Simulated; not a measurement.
# Lattice dynamics of SrO(001) slab, 2 layers

Wanted: phonon frequencies of SrO(001) slab, 2 layers and what follows from them.

Method: DFT PBEsol, scalar-relativistic, plane waves, PAW.

### Step 1. Set-up

The cell holds 4 atoms: 2 O and 2 Sr. Its edges and angles: a = 3.649 Å, b = 3.649 Å, c = 15.580 Å, α = 90.0°, β = 90.0°, γ = 90.0°. Vacuum lies along c.

### Step 2. Coarse relaxation

The start is far from rest, so a relaxation with loose tolerances brings it close first.

The program solves this slab on a cell height of its own, 29.0 Å, in place of the one typed.

The input, input.yaml:

```yaml
crystal:
  lattice:
    - [2.58, 2.58, 0.0]
    - [-2.58, 2.58, 0.0]
    - [0.0, 0.0, 15.58]
  atoms:
    - { symbol: O, position: [0.5, 0.5, 0.417202] }
    - { symbol: O, position: [0.0, 0.0, 0.582798] }
    - { symbol: Sr, position: [0.0, 0.0, 0.417202] }
    - { symbol: Sr, position: [0.5, 0.5, 0.582798] }
  periodic: [true, true, false]
kpoints:
  mp_grid: { grid: [6, 6, 1] }
hamiltonian:
  xc: pbesol
scf:
  occupations: { method: gaussian, width: 0.1 }
output:
  forces: true
  stress: true
  eigenvalues: true
relax:
  adjacent_minimum: "off"
  f_tol: 0.05
  max_steps: 80
  cell: { stress_2d_tol: 0.02 }
```

Started as:

```
$ dft run input.yaml --threads 8 --pin off --max-ram 14336MiB --backend cpu --events-out ev --progress --plain --runs-dir out
```

Numbers of over 12 decimals in the logs are rounded to 6 here.

The log of the run:

```text
[...]
F+E_penalty+E_count = -8111.40739088 eV   max|allowed force component| = 9.208e-5 eV/Å   (the final SCF, on the basis selected at the relaxed cell)
  cell:  # Å, volume = 361.9189 Å³
    - [2.499721, 2.499721, 0.0]
    - [-2.499721, 2.499721, 0.0]
    - [0.0, 0.0, 28.95997136]
  atoms:
    - { symbol: O, position: [0.500000, 0.500000, 0.228828] }
    - { symbol: O, position: [0, 0, 0.309156] }
    - { symbol: Sr, position: [0, 0, 0.225048] }
    - { symbol: Sr, position: [0.500000, 0.500000, 0.312936] }
[key lines of the parts left out:]
SCF converged after 6 iterations
Free energy (F): -8111.407391 eV
Fermi energy:    -2.232266 eV
P = ½ c Tr σ = -0.0015 N/m
```

Elapsed: 12 s, on 8 threads of Arm Neoverse V1, shared host; peak memory 0.75 GiB.

The steps of the relaxation:

```
step  energy less that of the first step (eV)  largest force component (eV/Å)  volume (Å³)
   1                                   0.0000                          0.6431       385.54
   2                                  -0.1647                          0.5027       366.78
   3                                  -0.2041                          0.4101       359.37
   4                                  -0.2189                          0.0440       363.35
   5                                  -0.2199                          0.0093       362.55
  6*                                  -0.2126                          0.0096       362.55
   7                                  -0.2129                          0.0031       362.04
  8*                                  -0.2127                          0.0030       362.04
   9                                  -0.2128                          0.0001       361.92
 10*                                  -0.2127                          0.0001       361.92
```

Relaxation steps marked * repeat the geometry before them on a plane-wave basis chosen anew for their cell, so energy and pressure can jump there.

Forces are held to the 16 operations that the run works with; a distortion that breaks them can't arise in this run.

```
cell as run  before  after  change
      a (Å)   3.649  3.535  -3.1 %
      b (Å)   3.649  3.535  -3.1 %
```

The atoms that moved most (Å, along periodic axes as changes of fractional coordinates times the final cell, across vacuum about the mean position):

```
atom     dx     dy      dz  length
  O1  0.000  0.000   0.127   0.127
  O2  0.000  0.000  -0.127   0.127
 Sr3  0.000  0.000   0.017   0.017
 Sr4  0.000  0.000  -0.017   0.017
```

The relaxed structure:

```xyz
4
Lattice="2.4997 2.4997 0.0000 -2.4997 2.4997 0.0000 0.0000 0.0000 28.9600" Properties=species:S:1:pos:R:3
O     0.0000    2.4997    6.6269
O     0.0000    0.0000    8.9531
Sr    0.0000    0.0000    6.5174
Sr    0.0000    2.4997    9.0626
```

A gap read on the k-mesh alone can miss the band edges.

Numbers from this step:

```yaml
gap_on_the_k_mesh: 2.164 eV
direct_gap_on_mesh: 2.164 eV
area_per_atom: 3.124 Å²
```

The relaxation ends with a largest force component of 9.2e-5 eV/Å.

### Step 3. Relaxation

Harmonic phonons are second derivatives at a point where the forces vanish, and they are wanted at zero stress, so atoms and cell are relaxed first.

The input, input.yaml:

```yaml
crystal:
  lattice:
    - [2.4997212407, 2.4997212407, 0.0]
    - [-2.4997212407, 2.4997212407, 0.0]
    - [0.0, 0.0, 28.95997136]
  atoms:
    - { symbol: O, position: [0.5, 0.5, 0.2288282872] }
    - { symbol: O, position: [0.0, 0.0, 0.3091556702] }
    - { symbol: Sr, position: [0.0, 0.0, 0.225048179] }
    - { symbol: Sr, position: [0.5, 0.5, 0.3129357785] }
  periodic: [true, true, false]
kpoints:
  mp_grid: { grid: [6, 6, 1] }
hamiltonian:
  xc: pbesol
scf:
  occupations: { method: gaussian, width: 0.02 }
output:
  forces: true
  stress: true
  eigenvalues: true
  write_density: true
  write_potential: true
  elf: true
  volumetric_format: npy
relax:
  adjacent_minimum: "off"
  f_tol: 0.005
  max_steps: 80
  cell: { stress_2d_tol: 0.02 }
```

The log of the run:

```text
[...]
Crystal: 4 atoms, lattice volume = 361.919 Å³
Basis set: ecut = 420 eV, 7013 PW (Γ), exchange–correlation on 48×48×400 points (8 copies of the dense FFT grid, shifted against one another)
Bands: 20, of which v1, the nominal top of the filled ones, is band 16 counted from 1 (15 counted from 0)
Symmetry: 16 space group operations
[...]
k-points: 10 of 36
[...]
SCF iter   1: F=—  HF=-8111.427252 eV  |F-HF|=—  |Δ(HF+E_count)|=         —  Δρ=5.42e-3  dr2=9.53e-2  ethr=1.77e-3  ⟨swp⟩=15.3  Hψ=1892  notcnv=0
[...]
SCF iter   8: F=-8111.407391 eV  HF=-8111.407391 eV  |F-HF|=1.52e-10  |Δ(HF+E_count)|=   9.24e-9  Δρ=2.08e-7  dr2=1.67e-10  ethr=1.45e-11  ⟨swp⟩=8.3  Hψ=1562  notcnv=0
SCF 1 converged in 8 iterations: F = -8111.407391 eV  dr2 = 1.67e-10
[...]
relax step   1: F+E_penalty+E_count = -8111.40739088 eV  Δ(F+E_penalty+E_count) = +0.000e0 eV  max|allowed force component| = 9.077e-5 eV/Å  Δτ_max = 0.0000 Å  P = -0.001 N/m  Ω = 361.919 Å³  fix = [c, alpha, beta]  reactions: c -0.000 N/m  (8 SCF iters, dr2 threshold 1.00e-7 eV, accepted)
[...]
SCF iter   9: F=-8111.407391 eV  HF=-8111.407391 eV  |F-HF|=2.36e-11  |Δ(HF+E_count)|=  1.46e-11  Δρ=1.80e-8  dr2=8.54e-13  ethr=1.00e-12  ⟨swp⟩=8.2  Hψ=1357  notcnv=0
SCF 2 converged in 9 iterations: F = -8111.407391 eV  dr2 = 8.54e-13
relax step   2: F+E_penalty+E_count = -8111.40739088 eV  Δ(F+E_penalty+E_count) = -8.640e-11 eV  max|allowed force component| = 9.226e-5 eV/Å  Δτ_max = 0.0000 Å  P = -0.001 N/m  Ω = 361.919 Å³  fix = [c, alpha, beta]  reactions: c -0.000 N/m  stress off target by 1.50e-3 N/m on what of the cell is left free  SCF on the basis re-selected at this cell (its energy is not comparable with the rows above)  (9 SCF iters)
basis re-selected at this cell: Δ(F+E_penalty+E_count) = -8.640e-11 eV, ΔP = -0.000 N/m vs the last step (what re-selecting the basis moved, of the pressure what is left beyond the Pulay correction that the steps carried, after the strain that the cell walked since its last selection, with what the two solves' SCF thresholds leave and, on support functions, any second-order correction that the steps lacked; it is no  [...]
WARN: The output density's exchange-correlation potential varies sharply where the density is thin. Do not read a vacuum level from v_tot or v_xc, or from such a field of the output density. On a cell that repeats whose density bears no net charge and no dipole along the vacuum's axis use v_es (v_loc + v_h of the components); under efield.dipole_correction with no amplitude use v_es + v_field, which holds any externa [...]
SCF converged after 9 iterations
Free energy (F): -8111.407391 eV
[...]
Internal energy: -8111.407391 eV  (E = F + TS)
E sigma→0 (E₀):  -8111.407391 eV
Fermi energy:    -2.233796 eV
[...]
--- Forces (eV/Å), atoms counted from 1 ---
  atom   1  O     -0.00000000     0.00000000    -0.00009226
  atom   2  O     -0.00000000     0.00000000     0.00009226
  atom   3  Sr    -0.00000000    -0.00000000    -0.00003543
  atom   4  Sr    -0.00000000    -0.00000000     0.00003543
  max |Σ_I F_I| component: 2.71e-20 eV/Å
--- 2D stress c σ (N/m, compression-positive) ---
       -0.001495      -0.000000      -0.000000
       -0.000000      -0.001495       0.000000
        0.000000       0.000000       0.000000
  P = ½ c Tr σ = -0.0015 N/m
--- Band table (eV; the first three rows and the last of 10) ---
  k-point 0: bands = [... 12 lower, -3.4508, -3.4508, -3.3159, -3.3159, -1.1518 (-1.1520°), -0.6234 (-0.6254°), 0.2893, 0.3551]
  k-point 1: bands = [... 12 lower, -3.9152, -3.8155, -3.7471, -3.6599, -0.7871 (-0.7873°), -0.3285 (-0.3302°), 0.7034, 0.8420]
  k-point 2: bands = [... 12 lower, -4.2860, -4.2685, -4.2610, -4.1319, 0.1581 (0.1579°), 0.5470 (0.5461°), 1.6971, 1.7995]
  k-point 9: bands = [... 12 lower, -3.7820, -3.7820, -3.3909, -3.3909, 0.9261, 0.9261, 2.9964, 2.9964]
  ° read free of the cell's end (the report's vacuum.weakly_bound_levels)
--- Relaxed structure (1 steps of the walk, 1 accepted, 1 SCFs on fresh bases) ---
[...]
cell:  # Å, volume = 361.9189 Å³
    - [2.4997212407, 2.4997212407, 0.0]
    - [-2.4997212407, 2.4997212407, 0.0]
    - [0.0, 0.0, 28.95997136]
  atoms:
    - { symbol: O, position: [0.5, 0.5, 0.228828] }
    - { symbol: O, position: [0.0, 0.0, 0.309156] }
    - { symbol: Sr, position: [0.0, 0.0, 0.225048] }
    - { symbol: Sr, position: [0.5, 0.5, 0.312936] }
```

The job ended after 3.3 s (8 threads; peak memory 0.74 GiB).

Little changed from the start: no atom moved by 0.005 Å and no cell edge by 0.1 %.

Electrostatic potential energy in the ac plane at fractional y = 0.000, with atoms of O and Sr within 0.2 Å of it. With pseudopotentials it is smooth inside the atoms' cores, unlike the true potential.

Ten even steps from '_' (-29 eV) to '@' (1 eV), each cell a mean:
```
@@@@@@@@@@@@@@@@@@@@@@@@@@@@
@@@@@@@@@@@@@@@@@@@@@@@@@@@@
@@@@@@@@@@@@@@@@@@@@@@@@@@@@
@@@@@@@@@@@@@@@@@@@@@@@@@@@@
@@@@@@@@@@@@@@@@@@@@@@@@@@@@
@@@@@@@@@@@@@@@@@@@@@@@@@@@@
@@@@@@@@@@@@@@@@@@@@@@@@@@@@
@@@@@@@@@@@@@@@@@@@@@@@@@@@@
@@@@@@@@@@@@@@@@@@@@@@@@@@@@
@@@@@@@@@@@@@@@@@@@@@@@@@@@@
@@@@@@@@@@@@@@@@@@@@@@@@@@@@
@@@@@@@@@@@@@@@@@@@@@@@@@@@@
@@@@@@@@@@@@@@@@@@@@@@@@@@@@
@@@@@@@@@@@@@@@@@@@@@@@@@@@@
@@@@@@@@@@@@@@@@@@@@@@@@@@@@
@@@@@@@@@@@@@@@@@@@@@@@@@@@@
____--@@@@@@@@@@@@@@@@%%::__
++**##%%@@@@@@@@@@@@@@%%##**
______..**%%@@@@%%##++..____
++++**##%%@@@@@@@@@@%%##**++
@@@@@@@@@@@@@@@@@@@@@@@@@@@@
@@@@@@@@@@@@@@@@@@@@@@@@@@@@
@@@@@@@@@@@@@@@@@@@@@@@@@@@@
@@@@@@@@@@@@@@@@@@@@@@@@@@@@
```
Columns run along a (3.5 Å; values clipped at the 3rd and 97th percentile), rows up along c (29.0 Å). Atoms in or near the plane, at fractional coordinates: O at (0.00, 0.31), Sr at (0.00, 0.23).

ELF in the ac plane at fractional y = 0.000, with atoms of O and Sr within 0.2 Å of it. It is the smooth field of the valence electrons, not physical close to the nuclei.

Ten even steps from '_' (0.00) to '@' (0.83), each cell a mean:
```
____________________________
____________________________
____________________________
____________________________
____________________________
____________________________
____________________________
____________________________
____________________________
____________________________
____________________________
____________________________
____________________________
____________________________
::......______________....::
******++--..______..--++****
**%%@@@@**::____..--##@@@@%%
****++--..__________::==++**
==**@@@@++..______..##@@@@**
****++--..__________..--++**
____________________________
____________________________
____________________________
____________________________
```
Columns run along a (3.5 Å), rows up along c (29.0 Å). Atoms in or near the plane, at fractional coordinates: O at (0.00, 0.31), Sr at (0.00, 0.23).

Valence density in the ac plane at fractional y = 0.000, with atoms of O and Sr within 0.2 Å of it. It is the smooth field of the valence electrons, not physical close to the nuclei.

Ten steps, logarithmic in the rise over the least value, from '_' (0.0 e/Å³) to '@' (5.1 e/Å³), each cell a mean:
```
____________________________
____________________________
____________________________
____________________________
____________________________
____________________________
____________________________
____________________________
____________________________
____________________________
____________________________
____________________________
____________________________
____________________________
____________________________
====--::....______....::--==
@@@@##++--::......::==**%%@@
**++==--::..........::==++++
%%%%%%**==::......--++##%%%%
++++==--....______..::--==++
____________________________
____________________________
____________________________
____________________________
```
Columns run along a (3.5 Å), rows up along c (29.0 Å). Atoms in or near the plane, at fractional coordinates: O at (0.00, 0.31), Sr at (0.00, 0.23).

### Step 4. Tight relaxation

Phonons need a cell at rest on their own settings, so the relaxation is repeated with tight tolerances on forces and stress, using the mesh and the filling of the phonon run that follows.

input.yaml, the sections that differ from step 3:

```yaml
kpoints:
  mp_grid: { grid: [8, 8, 1] }
scf:
  occupations: { method: fixed }
output:
  forces: true
  stress: true
  eigenvalues: true
relax:
  adjacent_minimum: "off"
  f_tol: 0.001
  max_steps: 60
  cell: { stress_2d_tol: 0.002 }
# crystal, hamiltonian: as in step 3
```

The log of the run:

```text
[...]
Crystal: 4 atoms, lattice volume = 361.919 Å³
Basis set: ecut = 420 eV, 7013 PW (Γ), exchange–correlation on 48×48×400 points (8 copies of the dense FFT grid, shifted against one another)
Bands: 20, of which v1, the nominal top of the filled ones, is band 16 counted from 1 (15 counted from 0)
Symmetry: 16 space group operations
[...]
k-points: 15 of 64
[...]
--- Relaxed structure (1 steps of the walk, 1 accepted, 1 SCFs on fresh bases) ---
[...]
cell:  # Å, volume = 361.9189 Å³
    - [2.4997212407, 2.4997212407, 0.0]
    - [-2.4997212407, 2.4997212407, 0.0]
    - [0.0, 0.0, 28.95997136]
  atoms:
    - { symbol: O, position: [0.5, 0.5, 0.228828] }
    - { symbol: O, position: [0.0, 0.0, 0.309156] }
    - { symbol: Sr, position: [0.0, 0.0, 0.225048] }
    - { symbol: Sr, position: [0.5, 0.5, 0.312936] }
[key lines of the parts left out:]
SCF converged after 10 iterations
Free energy (F): -8111.407651 eV
Fermi energy:    -3.316224 eV
P = ½ c Tr σ = -0.0018 N/m
```

Elapsed: 3.9 s, on 8 threads; peak memory 0.8 GiB; 24 s of CPU time.

Little changed from the start: no atom moved by 0.005 Å and no cell edge by 0.1 %.

The largest force component left is 0.19 meV/Å, within the tolerances set.

[end of part 1 of 3]

[Logs are printed without paths, hosts, clocks, repeated set-up lines and the standing remarks that a program may print on its own settings, such as how far it seeks lower states.]

[Hosts, paths, dates, database ids (printed as entryN), source tags and the programs' standing remarks are cut or masked in the printed files.]
